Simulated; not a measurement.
# Ti2CCl2 MXene monolayer in a perpendicular field

Wanted: the out-of-plane response of the Ti2CCl2 MXene monolayer. A positive field points along +c.

Calculated with an electronic-structure code; plane-wave DFT, PBE-D3(BJ), built-in PAW.

## (1) Starting point

The cell holds 5 atoms: 2 Cl, 2 Ti and 1 C. Its edges and angles: a = 3.100 Å, b = 3.100 Å, c = 42.622 Å, α = 90.0°, β = 90.0°, γ = 120.0°. Vacuum lies along c.

## (2) Relaxation

The starting cell is a guess, so the in-plane lattice and the atoms are relaxed first, with the slab cut off from its images along the normal.

input.yaml

```yaml
crystal:
  lattice:
    - [3.10024, 0.0, 0.0]
    - [-1.55012, 2.6848865978, 0.0]
    - [0.0, 0.0, 42.6216120045]
  atoms:
    - { symbol: Cl, position: [0.3333333333, 0.6666666667, 0.4317058679] }
    - { symbol: Ti, position: [0.6666666667, 0.3333333333, 0.4712992529], spin: 1.0 }
    - { symbol: C, position: [0.0, 0.0, 0.5] }
    - { symbol: Ti, position: [0.3333333333, 0.6666666667, 0.5287007471], spin: 1.0 }
    - { symbol: Cl, position: [0.6666666667, 0.3333333333, 0.5682941321] }
  periodic: [true, true, false]
magnetization:
  spin_polarized: true
kpoints:
  mp_grid: { grid: [12, 12, 1] }
hamiltonian:
  xc: pbe
  dispersion: d3bj
scf:
  occupations: { method: fermi_dirac, width: 0.05 }
  convergence: { dr2_threshold: 1.0e-09 }
relax:
  f_tol: 0.004
  max_steps: 90
  cell: {}
output:
  write_potential: true
  write_density: true
  volumetric_format: npy
```

Launch:

```sh
> dft run input.yaml --threads 2 --pin off --max-ram 3072MiB --backend cpu --events-out ev --progress --plain --runs-dir out
```

Numbers of over 12 decimals in the logs are rounded to 6 here.

Output:

```text
Warning: relax.cell: scf.convergence.dr2_threshold = 1e-9 eV is looser than the 1.9974160921e-10 eV advised for a relaxation that steers and ends on the stress (1e-10 eV for each atom of the cell: 5, times the square of relax.cell.stress_2d_tol = 0.05 N/m over 15.8 Å (the atoms' height at the walk's start and 5 Å past either face), 3.160e-2 GPa, over a crystal's default 0.05). What an SCF threshold leaves in a stress goes as its square root, and in the free energy as the threshold itself, and one threshold admits the most on a small cell: [figures from the program's tests cut] Set scf.convergence.dr2_threshold to 1.9974160921e-10 eV or tighter. [rest of the remark cut]
Engine: dft, x86_64-unknown-linux-gnu
Pseudopotentials: kind: paw
Pseudopotential: Cl, paw, valence charge 7, recommended cutoff 420 eV (normal), Cl.paw
Pseudopotential: Ti, paw, valence charge 12, recommended cutoff 420 eV (normal), Ti.paw
Pseudopotential: C, paw, valence charge 4, recommended cutoff 420 eV (normal), C.paw
Functional definition: PBE
  parameter kappa = 0.804
  parameter beta = 0.066725
  exchange = pbe_x(kappa = kappa, mu = beta*pi^2/3)
  correlation = pbe_c(beta = beta)
Crystal: 5 atoms, lattice volume = 354.773 Å³
Basis set: ecut = 420 eV, 6887 PW (Γ), exchange–correlation on 48×48×576 points (8 copies of the dense FFT grid, shifted against one another)
Bands: 27, of which v1, the nominal top of the filled ones, is band 21 counted from 1 (20 counted from 0)
Symmetry: 12 space group operations
Space group: P-3m1 (ITA 164), of the structure as read, at distance tolerance 7.1e-5 Å
Magnetic group: BNS 164.85 (UNI 1315), of the structure as read, at distance tolerance 7.1e-5 Å
k-points: 19 of 144
Non-local potential: Cl, projectors of the file, l = 0: 2, l = 1: 2, l = 2: 2
Non-local potential: Ti, projectors of the file, l = 0: 3, l = 1: 2, l = 2: 3, l = 3: 1
Non-local potential: C, projectors of the file, l = 0: 2, l = 1: 2, l = 2: 1
PAW form: soft (Blöchl's): semilocal exchange-correlation on the pseudo side does not see the compensation charge
PAW one-centre angular grid: Cl, 110 points (default); XC on 64 Gauss nodes
PAW one-centre angular grid: Ti, 590 points (default); XC on 64 Gauss nodes
PAW one-centre angular grid: C, 110 points (default); XC on 64 Gauss nodes
Initial density: superposition of atomic densities (neutral atoms: chi_scale 0, normalization atom)
Starting moments: Σ|m| = 2 μB on 2 of 5 sites
Initial wavefunctions: pseudopotential atomic-orbital guess
Functional: x = pbe(κ = 0.804, μ = 0.219515), c = pbe(β = 0.066725)
SCF iter   1: F=—  HF=-7422.328643 eV  |F-HF|=—  |Δ(HF+E_count)|=         —  Δρ=3.16e-2 (↑3.16e-2 ↓2.39e-2)  dr2=2.36e1  dr2_m=4.21e-1  M=0.638 μB ∫|m|=0.924 μB  β_m=0.30  ethr=3.10e-3  ⟨swp⟩=14.3  Hψ=7315  notcnv=0
Mixer restart at iter 1: flushing history
preconditioner: auto → LDOS  [metal: Δε(μ)=0.081 eV  Ē_g=9.034 eV  σ=0.050 eV  W_gap=0.38  n_scr=24 (ndim 8)  ℏωp=10.1 eV  f_vac=0.775  D(μ)=1.63/eV (n_scr^D=12)]
spin=Collinear: LDOS preconditioning applied to the charge; magnetization (m = ρ↑ − ρ↓) channel mixes plain (no charge-response kernel on spin).
SCF iter   2: F=—  HF=-7418.043646 eV  |F-HF|=—  |Δ(HF+E_count)|=    4.28e0  Δρ=1.57e-2 (↑1.57e-2 ↓1.04e-2)  dr2=4.40e0  dr2_m=2.16e-1  M=0.610 μB ∫|m|=0.833 μB  β_m=0.41  ethr=3.10e-3  ⟨swp⟩=4.3  Hψ=2702  notcnv=0  defer=24
SCF iter   3: F=—  HF=-7417.194450 eV  |F-HF|=—  |Δ(HF+E_count)|=   8.49e-1  Δρ=6.03e-3 (↑5.72e-3 ↓6.03e-3)  dr2=1.05e-1  dr2_m=6.76e-2  M=0.477 μB ∫|m|=0.639 μB  β_m=0.64  ethr=3.10e-3  ⟨swp⟩=3.1  Hψ=2323  notcnv=0  defer=19
SCF iter   4: F=—  HF=-7417.420215 eV  |F-HF|=—  |Δ(HF+E_count)|=         —  Δρ=5.43e-3 (↑5.43e-3 ↓1.92e-3)  dr2=1.19e-1  dr2_m=3.42e-2  M=0.120 μB ∫|m|=0.208 μB  β_m=0.64  ethr=2.51e-4  ⟨swp⟩=4.7  Hψ=3045  notcnv=0  defer=19
SCF iter   5: F=—  HF=-7417.401889 eV  |F-HF|=—  |Δ(HF+E_count)|=   1.83e-2  Δρ=1.30e-3 (↑9.77e-4 ↓1.30e-3)  dr2=4.71e-3  dr2_m=3.79e-3  M=0.063 μB ∫|m|=0.111 μB  β_m=0.74  ethr=2.51e-4  ⟨swp⟩=3.9  Hψ=2450  notcnv=0  defer=18
SCF iter   6: F=—  HF=-7417.403291 eV  |F-HF|=—  |Δ(HF+E_count)|=   1.40e-3  Δρ=6.43e-4 (↑6.43e-4 ↓4.75e-4)  dr2=1.31e-3  dr2_m=8.61e-4  M=0.031 μB ∫|m|=0.055 μB  β_m=0.78  ethr=1.12e-5  ⟨swp⟩=3.5  Hψ=2391  notcnv=0  defer=16
SCF iter   7: F=—  HF=-7417.403557 eV  |F-HF|=—  |Δ(HF+E_count)|=   2.67e-4  Δρ=2.28e-4 (↑2.28e-4 ↓2.26e-4)  dr2=4.52e-4  dr2_m=1.08e-4  M=0.012 μB ∫|m|=0.022 μB  β_m=0.70  ethr=3.11e-6  ⟨swp⟩=3.4  Hψ=2311  notcnv=0  defer=12
SCF iter   8: F=—  HF=-7417.403514 eV  |F-HF|=—  |Δ(HF+E_count)|=   4.38e-5  Δρ=5.25e-5 (↑4.95e-5 ↓5.25e-5)  dr2=5.56e-6  dr2_m=5.45e-6  M=0.003 μB ∫|m|=0.005 μB  β_m=0.85  ethr=1.08e-6  ⟨swp⟩=3.1  Hψ=2018  notcnv=0  defer=11
SCF iter   9: F=—  HF=-7417.403551 eV  |F-HF|=—  |Δ(HF+E_count)|=   3.74e-5  Δρ=1.82e-5 (↑1.82e-5 ↓1.38e-5)  dr2=2.93e-6  dr2_m=1.64e-7  M=0.001 μB ∫|m|=0.001 μB  β_m=0.72  ethr=1.32e-8  ⟨swp⟩=3.2  Hψ=2404  notcnv=0  defer=11
SCF iter  10: F=—  HF=-7417.403550 eV  |F-HF|=—  |Δ(HF+E_count)|=   5.79e-7  Δρ=6.76e-6 (↑6.76e-6 ↓4.21e-6)  dr2=1.93e-7  dr2_m=5.71e-8  M=0.000 μB ∫|m|=0.001 μB  β_m=0.86  ethr=6.97e-9  ⟨swp⟩=2.4  Hψ=1870  notcnv=0  defer=11
SCF iter  11: F=—  HF=-7417.403551 eV  |F-HF|=—  |Δ(HF+E_count)|=   6.33e-7  Δρ=2.20e-6 (↑2.20e-6 ↓1.81e-6)  dr2=1.98e-8  dr2_m=5.47e-9  M=0.000 μB ∫|m|=0.000 μB  β_m=0.79  ethr=4.60e-10  ⟨swp⟩=3.2  Hψ=2339  notcnv=0  defer=11
SCF iter  12: F=—  HF=-7417.403551 eV  |F-HF|=—  |Δ(HF+E_count)|=   8.37e-9  Δρ=4.50e-7 (↑4.50e-7 ↓4.23e-7)  dr2=5.89e-10  dr2_m=3.69e-10  M=0.000 μB ∫|m|=0.000 μB  β_m=0.83  ethr=4.72e-11  ⟨swp⟩=3.1  Hψ=2277  notcnv=0  defer=11
SCF iter  13: F=-7417.403551 eV  HF=-7417.403551 eV  |F-HF|=1.48e-9  |Δ(HF+E_count)|=   1.65e-8  Δρ=1.53e-7 (↑1.53e-7 ↓1.03e-7)  dr2=1.46e-10  dr2_m=2.38e-11  M=-0.000 μB ∫|m|=0.000 μB  ethr=1.40e-12  ⟨swp⟩=7.7  Hψ=8085  notcnv=0
WARN: the starting moments were not kept: the SCF closed with an absolute magnetisation of 1.1e-5 μB, where they sum to 2 μB in size (2 sites). That is at most 0.1 of that sum. Measured as dr2_m measures the in/out step, that magnetisation stands 1.8e-11 eV from none, at or under the dr2_threshold of 1.0e-9 eV: it is no larger than a step whose dr2_m would equal this threshold. The system may hold no moment; this SCF [...]
SCF 1 converged in 13 iterations: F = -7417.403551 eV  dr2 = 1.46e-10
  greatest PAW one-centre occupation: 0.999 electrons in one spin orbital (limit 2), on the Ti atom at site 3 (counted from 0), in its partial waves of l = 0
[...]
relax step   4: F+E_penalty+E_count = -7417.75151928 eV  Δ(F+E_penalty+E_count) = -1.917e-3 eV  max|allowed force component| = 1.163e-2 eV/Å  Δτ_max = 0.0125 Å  P = +0.094 N/m  Ω = 377.524 Å³  energy of the carried Pulay correction = -2.298e-3 eV  fix = [c, alpha, beta]  reactions: c +0.000 N/m  (8 SCF iters, accepted)
[...]
relax step   5: F+E_penalty+E_count = -7417.75151947 eV  Δ(F+E_penalty+E_count) = -1.889e-7 eV  max|allowed force component| = 6.859e-4 eV/Å  Δτ_max = 0.0009 Å  P = +0.011 N/m  Ω = 377.819 Å³  energy of the carried Pulay correction = -2.327e-3 eV  fix = [c, alpha, beta]  reactions: c +0.000 N/m  (7 SCF iters, accepted)
[...]
relax step   6: F+E_penalty+E_count = -7417.75473110 eV  Δ(F+E_penalty+E_count) = -3.212e-3 eV  max|allowed force component| = 4.506e-4 eV/Å  Δτ_max = 0.0000 Å  P = +0.070 N/m  Ω = 377.819 Å³  fix = [c, alpha, beta]  reactions: c +0.000 N/m  stress off target by 7.03e-2 N/m on what of the cell is left free  SCF on the basis re-selected at this cell (its energy is not comparable with the rows above)  (5 SCF iters)
[...]
relax step   7: F+E_penalty+E_count = -7417.75472217 eV  Δ(F+E_penalty+E_count) = +8.922e-6 eV  max|allowed force component| = 1.792e-4 eV/Å  Δτ_max = 0.0003 Å  P = +0.003 N/m  Ω = 378.021 Å³  energy of the carried Pulay correction = -1.963e-5 eV  fix = [c, alpha, beta]  reactions: c +0.000 N/m  (7 SCF iters, accepted)
iter 1 solved again at ethr=2.00e-8 eV; its pass at ethr=3.10e-3 eV (dr2=8.42e-6 eV) is discarded
SCF iter   1: F=—  HF=-7417.754602 eV  |F-HF|=—  |Δ(HF+E_count)|=         —  Δρ=4.41e-6 (↑4.41e-6 ↓4.41e-6)  dr2=6.95e-9  dr2_m=1.89e-11  M=-0.000 μB ∫|m|=0.000 μB  β_m=0.65  ethr=2.00e-8  ⟨swp⟩=7.9  Hψ=12876  notcnv=0
preconditioner: auto → LDOS  [metal: Δε(μ)=0.014 eV  Ē_g=8.311 eV  σ=0.050 eV  W_gap=0.07  n_scr=22 (ndim 8)  ℏωp=9.7 eV  f_vac=0.787  D(μ)=2.53/eV (n_scr^D=14)]
spin=Collinear: LDOS preconditioning applied to the charge; magnetization (m = ρ↑ − ρ↓) channel mixes plain (no charge-response kernel on spin).
SCF iter   2: F=—  HF=-7417.754709 eV  |F-HF|=—  |Δ(HF+E_count)|=   1.07e-4  Δρ=1.55e-6 (↑1.55e-6 ↓1.55e-6)  dr2=1.21e-9  dr2_m=8.53e-12  M=-0.000 μB ∫|m|=0.000 μB  β_m=0.59  ethr=1.66e-11  ⟨swp⟩=5.3  Hψ=3626  notcnv=0
SCF iter   3: F=—  HF=-7417.754736 eV  |F-HF|=—  |Δ(HF+E_count)|=   2.66e-5  Δρ=4.87e-7 (↑4.85e-7 ↓4.87e-7)  dr2=1.30e-10  dr2_m=3.01e-12  M=-0.000 μB ∫|m|=0.000 μB  β_m=0.63  ethr=2.88e-12  ⟨swp⟩=4.0  Hψ=2162  notcnv=0
SCF iter   4: F=-7417.754743 eV  HF=-7417.754743 eV  |F-HF|=6.38e-8  |Δ(HF+E_count)|=   6.86e-6  Δρ=4.12e-8 (↑4.12e-8 ↓2.70e-8)  dr2=9.97e-12  dr2_m=7.09e-13  M=-0.000 μB ∫|m|=0.000 μB  ethr=1.00e-12  ⟨swp⟩=11.7  Hψ=7943  notcnv=0
the starting moments were not kept: the SCF closed with an absolute magnetisation of 3.1e-6 μB, where they sum to 2 μB in size (2 sites). That is at most 0.1 of that sum. Measured as dr2_m measures the in/out step, that magnetisation stands 1.8e-12 eV from none, at or under the dr2_threshold of 1.0e-9 eV: it is no larger than a step whose dr2_m would equal this threshold.
SCF 8 converged in 4 iterations: F = -7417.754743 eV  dr2 = 9.97e-12
relax step   8: F+E_penalty+E_count = -7417.75474261 eV  Δ(F+E_penalty+E_count) = -2.044e-5 eV  max|allowed force component| = 1.813e-4 eV/Å  Δτ_max = 0.0000 Å  P = +0.003 N/m  Ω = 378.021 Å³  fix = [c, alpha, beta]  reactions: c +0.000 N/m  stress off target by 3.49e-3 N/m on what of the cell is left free  SCF on the basis re-selected at this cell (its energy is not comparable with the rows above)  (4 SCF iters)
basis re-selected at this cell: Δ(F+E_penalty+E_count) = -2.044e-5 eV, ΔP = +0.000 N/m vs the last step (what re-selecting the basis moved, of the pressure what is left beyond the Pulay correction that the steps carried, after the strain that the cell walked since its last selection, with what the two solves' SCF thresholds leave and, on support functions, any second-order correction that the steps lacked; it is no m [...]
WARN: The input density's exchange-correlation potential varies sharply where the density is thin. Do not read a vacuum level from v_tot or v_xc, or from such a field of the output density. On a cell that repeats whose density bears no net charge and no dipole along the vacuum's axis use v_es (v_loc + v_h of the components); under efield.dipole_correction with no amplitude use v_es + v_field, which holds any external [...]
SCF converged after 4 iterations
Magnetization: -0.0000 μB (21.0000 up, 21.0000 down)
Absolute magnetization: 0.0000 μB (∫|ρ↑−ρ↓|, with the PAW one-centre terms)
Spin contamination: 0.0000 ħ² per cell (⟨S²⟩ above its minimum at these occupations)
Per-site moments (μB) at R_I (Å): [(7.3314622239841256e-9, 1.029174), (-8.92610906554704e-7, 0.884135), (3.6568188295424167e-7, 0.884135), (-8.926109066379198e-7, 0.884135), (7.33146224848099e-9, 1.029174)]
Free energy (F): -7417.754743 eV
Harris-Foulkes:  -7417.754743 eV  (|F-HF|=6.38e-8)
Internal energy: -7417.735857 eV  (E = F + TS)
E sigma→0 (E₀):  -7417.745300 eV
Entropy (-TS):   -0.018885 eV (-3.777 meV/atom)
Fermi energy:    -4.555833 eV
--- Per-component energies (eV) ---
  E_band       = -994.894951
  E_kinetic    = 961.159178
  E_local      = -155515.361776  (includes V_loc(G=0)·N_el)
  E_nonlocal   = 97.080578
  E_hartree    = 77177.388810
  E_xc         = -461.051773
  E_vxc        = -552.780969  (∫ρ·V_xc dr)
  E_paw        = -3511.463869  (= ΣΔE_a)
  E_vpaw       = -339.770125  (= ΣTr[D̂ρ^β])
  E_aug_tail   = 0.000433  (compensation charges beyond the density's cutoff)
  E_ewald      = 73836.081850
  E_disp       = -1.569289  (pairwise vdW)
  E_smearing   = -0.018885  (= −TS)
  E_closure    = 0.000000  (closes the sum)
  Σ components = -7417.754743   (vs F -7417.754743, Δ=0.00e0)
--- Forces (eV/Å), atoms counted from 1 ---
  atom   1  Cl    -0.00000000     0.00000000     0.00015654
  atom   2  Ti     0.00000000    -0.00000000    -0.00018134
  atom   3  C      0.00000000     0.00000000     0.00000000
  atom   4  Ti     0.00000000     0.00000000     0.00018134
  atom   5  Cl     0.00000000    -0.00000000    -0.00015654
  max |Σ_I F_I| component: 2.31e-18 eV/Å
--- 2D stress c σ (N/m, compression-positive) ---
        0.003486      -0.000000      -0.000000
       -0.000000       0.003486      -0.000000
       -0.000000      -0.000000       0.000000
  P = ½ c Tr σ = 0.0035 N/m
--- Band table (eV; the first three rows and the last of 38) ---
  k-point 0 ↑: bands = [... 17 lower, -7.7481, -6.5800, -6.5800, -4.7044, -4.7044, -4.1152, -2.9896, -2.9896, ... 2 higher]
  k-point 1 ↑: bands = [... 17 lower, -7.6344, -6.9886, -6.7259, -4.7714, -4.5599, -4.0561, -3.0875, -2.9659, ... 2 higher]
  k-point 2 ↑: bands = [... 17 lower, -7.7114, -7.5873, -7.0054, -5.0964, -4.2280, -3.8891, -3.1736, -2.9054, ... 2 higher]
  k-point 18 ↓: bands = [... 17 lower, -8.4815, -8.4815, -7.3731, -4.0750, -3.7361, -3.7361, -2.5169, -2.4809, ... 2 higher]
  the weakly bound empty levels are not read free of the cell's end (no_gap_told)
--- Relaxed structure (6 steps of the walk, 6 accepted, 2 SCFs on fresh bases) ---
  F+E_penalty+E_count = -7417.75474261 eV   max|allowed force component| = 1.813e-4 eV/Å   (the final SCF, on the basis selected at the relaxed cell)
  cell:  # Å, volume = 378.0206 Å³
    - [3.200203, 0, 0]
    - [-1.600101, 2.771457, 0]
    - [0, 0, 42.6216120045]
  atoms:
    - { symbol: Cl, position: [0.333333, 0.666667, 0.435174] }
    - { symbol: Ti, position: [0.666667, 0.333333, 0.474511] }
    - { symbol: C, position: [0, 0, 0.5] }
    - { symbol: Ti, position: [0.333333, 0.666667, 0.525489] }
    - { symbol: Cl, position: [0.666667, 0.333333, 0.564826] }
```

The job ended after 78 s (2 threads of AMD EPYC 7R13 (Zen 3), shared host; peak memory 0.9 GiB).

The steps of the relaxation:

```tsv
step	energy less that of the first step (eV)	largest force component (eV/Å)	volume (Å³)
1	0.0000	1.9964	354.77
2	-0.3147	0.7180	377.56
3	-0.3461	0.1372	376.02
4	-0.3480	0.0116	377.52
5	-0.3480	0.0007	377.82
6*	-0.3512	0.0005	377.82
7	-0.3512	0.0002	378.02
8*	-0.3512	0.0002	378.02
```

Relaxation steps marked * repeat the geometry before them on a plane-wave basis chosen anew for their cell, so energy and pressure can jump there.

The run keeps the 12 symmetry operations that it works with, so distortions that break them were not tested.

```tsv
cell as run	before	after	change
a (Å)	3.100	3.200	+3.2 %
b (Å)	3.100	3.200	+3.2 %
```

The atoms that moved most (Å, along periodic axes as changes of fractional coordinates times the final cell, across vacuum about the mean position):

```tsv
atom	dx	dy	dz	length
Cl5	0.000	0.000	-0.148	0.148
Cl1	0.000	0.000	0.148	0.148
Ti2	0.000	0.000	0.137	0.137
Ti4	0.000	0.000	-0.137	0.137
```

The relaxed structure:

```cif
data_structure
_symmetry_space_group_name_H-M 'P 1'
_symmetry_Int_Tables_number 1
_cell_length_a 3.2002
_cell_length_b 3.2002
_cell_length_c 42.6216
_cell_angle_alpha 90.000
_cell_angle_beta 90.000
_cell_angle_gamma 120.000
_cell_volume 378.02
loop_
_atom_site_label
_atom_site_type_symbol
_atom_site_fract_x
_atom_site_fract_y
_atom_site_fract_z
_atom_site_occupancy
Cl1 Cl 0.33333 0.66667 0.43517 1
Ti2 Ti 0.66667 0.33333 0.47451 1
C3 C 0.00000 0.00000 0.50000 1
Ti4 Ti 0.33333 0.66667 0.52549 1
Cl5 Cl 0.66667 0.33333 0.56483 1
```

This step gave:

* energy at zero smearing: -7417.7453 eV

The lattice constant a goes from 3.100 to 3.200 Å.

(Continued in part 2 of 2.)

[Logs are printed without paths, hosts, clocks, repeated set-up lines and the standing remarks that a program may print on its own settings, such as how far it seeks lower states.]

[Hosts, paths, dates, database ids (printed as entryN), source tags and the programs' standing remarks are cut or masked in the printed files.]

[Maps of the electrostatic potential energy from the program leave out the sawtooth potential of an applied field or a dipole correction, so their vacuum need not be flat; planar profiles and work functions include it.]
